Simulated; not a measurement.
## Te2Mo (2H monolayer): G0W0 under other settings

Aim: change settings of a G0W0 run on Te2Mo (2H monolayer) and see what moves.

Program: an electronic-structure code. Level of theory: G0W0 on PBE, plane waves, PAW. Results are calculated unless marked as measured.

Report form: the programs' logs are mostly left out.

In doubt: GW ran without a cut-off Coulomb interaction for the vacuum (step 4), so the values of those runs are not to be relied on.

## 1. The starting structure

The cell holds 3 atoms: 1 Mo and 2 Te. Cell: a = 3.555 Å, b = 3.555 Å, c = 30.400 Å, α = 90.0°, β = 90.0°, γ = 120.0°. Vacuum lies along c.

As a file:

```cif
data_structure
_symmetry_space_group_name_H-M 'P 1'
_symmetry_Int_Tables_number 1
_cell_length_a 3.5550
_cell_length_b 3.5550
_cell_length_c 30.4000
_cell_angle_alpha 90.000
_cell_angle_beta 90.000
_cell_angle_gamma 120.000
_cell_volume 332.73
loop_
_atom_site_label
_atom_site_type_symbol
_atom_site_fract_x
_atom_site_fract_y
_atom_site_fract_z
_atom_site_occupancy
Mo1 Mo 0.33333 0.66667 0.50000 1
Te2 Te 0.66667 0.33333 0.55947 1
Te3 Te 0.66667 0.33333 0.44053 1
```

The structure was relaxed with PBE. The runs that relaxed it are not among those shown. Spin-orbit coupling is left out unless a step names it. The default PAW set here is soft_2. Its files were made with PBE. The Coulomb interaction is cut off across the vacuum.

## 2. The base run: 6×6×1 mesh, 405 empty bands, screening to 66 eV

Now the one-shot GW correction: screening in the RPA, then the self-energy of the levels asked for.

Contents of input.yaml:

```yaml
crystal:
  lattice:
    - [3.5550178363, 0.0, 0.0]
    - [-1.7775089182, 3.0787357571, 0.0]
    - [0.0, 0.0, 30.4]
  atoms:
    - { symbol: Mo, position: [0.3333333333, 0.6666666667, 0.5] }
    - { symbol: Te, position: [0.6666666667, 0.3333333333, 0.5594686411] }
    - { symbol: Te, position: [0.6666666667, 0.3333333333, 0.4405313589] }
  periodic: [true, true, false]
kpoints:
  mp_grid: { grid: [6, 6, 1] }
hamiltonian:
  xc: pbe
scf:
  occupations: { method: fixed }
gw:
  n_empty_bands: 405
  ecut_chi: 66.0
  qp_bands: [v2, c2]
  qp_kpoints: band_edges
  screening: { model: contour_deformation }
```

Command:

```sh
$ dft run input.yaml --threads 3 --pin off --max-ram 92160MiB --backend cuda --events-out ev --progress --plain --runs-dir out --devices 1 --max-vram 13GiB
```

Run time: 29 s. Hardware: 1 × NVIDIA H100 80GB HBM3 (shared by 6 runs) with 3 threads of AMD EPYC 7R13 (Zen 3), shared host; peak memory 1.7 GiB; 39 s of CPU time.

Numbers from this step:

- bands summed: 428
- plane waves in the screening matrix: 419
- q-points in the mesh: 36
- G0W0 gap on the mesh: 1.585 eV
- k of the valence top: 0.3333, 0.3333, 0
- k of the conduction bottom: 0.3333, 0.3333, 0
- starting gap on the mesh: 1.076 eV
- Z at the valence top: 0.6847
- Z at the conduction bottom: 0.6796
- least direct G0W0 gap on the computed points: 1.585 eV

The gap on the mesh goes from 1.08 eV to 1.59 eV, a correction of +0.51 eV. Between the two edge states, bare exchange in place of the xc potential would open the gap by 4.46 eV, and correlation takes back 3.95 eV.

## 3. Variant: taller cell

The cell differs from the one that the last finished run ended in (c 30.400 → 42.400 Å).

Contents of input.yaml:

```yaml
crystal:
  lattice:
    - [3.5550178363, 0.0, 0.0]
    - [-1.7775089182, 3.0787357571, 0.0]
    - [0.0, 0.0, 42.4]
  atoms:
    - { symbol: Mo, position: [0.3333333333, 0.6666666667, 0.5] }
    - { symbol: Te, position: [0.6666666667, 0.3333333333, 0.5426378936] }
    - { symbol: Te, position: [0.6666666667, 0.3333333333, 0.4573621064] }
  periodic: [true, true, false]
kpoints:
  mp_grid: { grid: [6, 6, 1] }
hamiltonian:
  xc: pbe
scf:
  occupations: { method: fixed }
gw:
  n_empty_bands: 565
  ecut_chi: 66.0
  qp_bands: [v2, c2]
  qp_kpoints: band_edges
  screening: { model: contour_deformation }
```

Run time: 60 s. Hardware: 1 × NVIDIA H100 80GB HBM3 (shared by 6 runs) with 3 threads; peak memory 2.3 GiB; 90 s of CPU time.

The G0W0 gap on the mesh is 1.586 eV.

Against the base:

| setting | base | variant |
| --- | --- | --- |
| empty bands | 405 | 565 |
| cell height (Å) | 30.4 | 42.4 |

| quantity | variant | base |
| --- | --- | --- |
| starting gap on the mesh | 1.076 | 1.076 |
| G0W0 gap on the mesh | 1.586 | 1.585 |
| least direct G0W0 gap on the computed points | 1.586 | 1.585 |
| Z at the valence top | 0.685 | 0.685 |
| Z at the conduction bottom | 0.680 | 0.680 |

## 4. Variant: repeated sheets, Coulomb interaction not cut

The cell differs from the one that the last finished run ended in (c 42.400 → 19.600 Å).

Contents of input.yaml:

```yaml
crystal:
  lattice:
    - [3.5550178363, 0.0, 0.0]
    - [-1.7775089182, 3.0787357571, 0.0]
    - [0.0, 0.0, 19.6]
  atoms:
    - { symbol: Mo, position: [0.3333333333, 0.6666666667, 0.5] }
    - { symbol: Te, position: [0.6666666667, 0.3333333333, 0.592237076] }
    - { symbol: Te, position: [0.6666666667, 0.3333333333, 0.407762924] }
  periodic: [true, true, true]
kpoints:
  mp_grid: { grid: [6, 6, 1] }
hamiltonian:
  xc: pbe
scf:
  occupations: { method: fixed }
gw:
  n_empty_bands: 261
  ecut_chi: 66.0
  qp_bands: [v2, c2]
  qp_kpoints: band_edges
  screening: { model: contour_deformation }
```

The job ended after 16 s (1 × NVIDIA H100 80GB HBM3 (shared by 6 runs) with 3 threads; peak memory 1.3 GiB).

Against the base:

| setting | base | variant |
| --- | --- | --- |
| empty bands | 405 | 261 |
| cell height (Å) | 30.4 | 19.6 |
| Coulomb cut-off | across the vacuum | none |

| quantity | variant | base |
| --- | --- | --- |
| starting gap on the mesh | 1.076 | 1.076 |
| G0W0 gap on the mesh | 1.512 | 1.585 |
| least direct G0W0 gap on the computed points | 1.512 | 1.585 |
| Z at the valence top | 0.689 | 0.685 |
| Z at the conduction bottom | 0.684 | 0.680 |

## 5. Results

```
base                                         : 1.59 eV, 29 s
taller cell                                  : 1.59 eV, 60 s
repeated sheets, Coulomb interaction not cut : 1.51 eV, 16 s
```

Taller cell: the gap moves by +0.001 eV and the time by a factor of 2.0. The variant differs from the base in empty bands and cell height together, so the change can't be laid to one of them. Repeated sheets, Coulomb interaction not cut: the gap moves by −0.07 eV; such settings are too crude to quote. The variant differs from the base in empty bands, cell height and Coulomb cut-off together, so the change can't be laid to one of them. All runs here use a coarse mesh and modest cutoffs; they test settings and are not final values. The mesh in the plane is coarse for a sheet; gap and any exciton binding can still move on denser ones. The many-body steps are scalar-relativistic: spin-orbit coupling is not in them.

[Paths, hosts, dates, memory and timing lines, banners, echoed tables and standing remarks are left out of the program output.]

[Logs are printed without paths, hosts, clocks, repeated set-up lines and the standing remarks that a program may print on its own settings, such as how far it seeks lower states.]

[Runs of the session that timed out or met a known fault of the program may be left out.]

[Cells called generated may have been cut or substituted from an entry of the Crystallography Open Database or the Materials Project.]

[Hosts, paths, dates, database ids (printed as entryN), source tags and the programs' standing remarks are cut or masked in the printed files.]
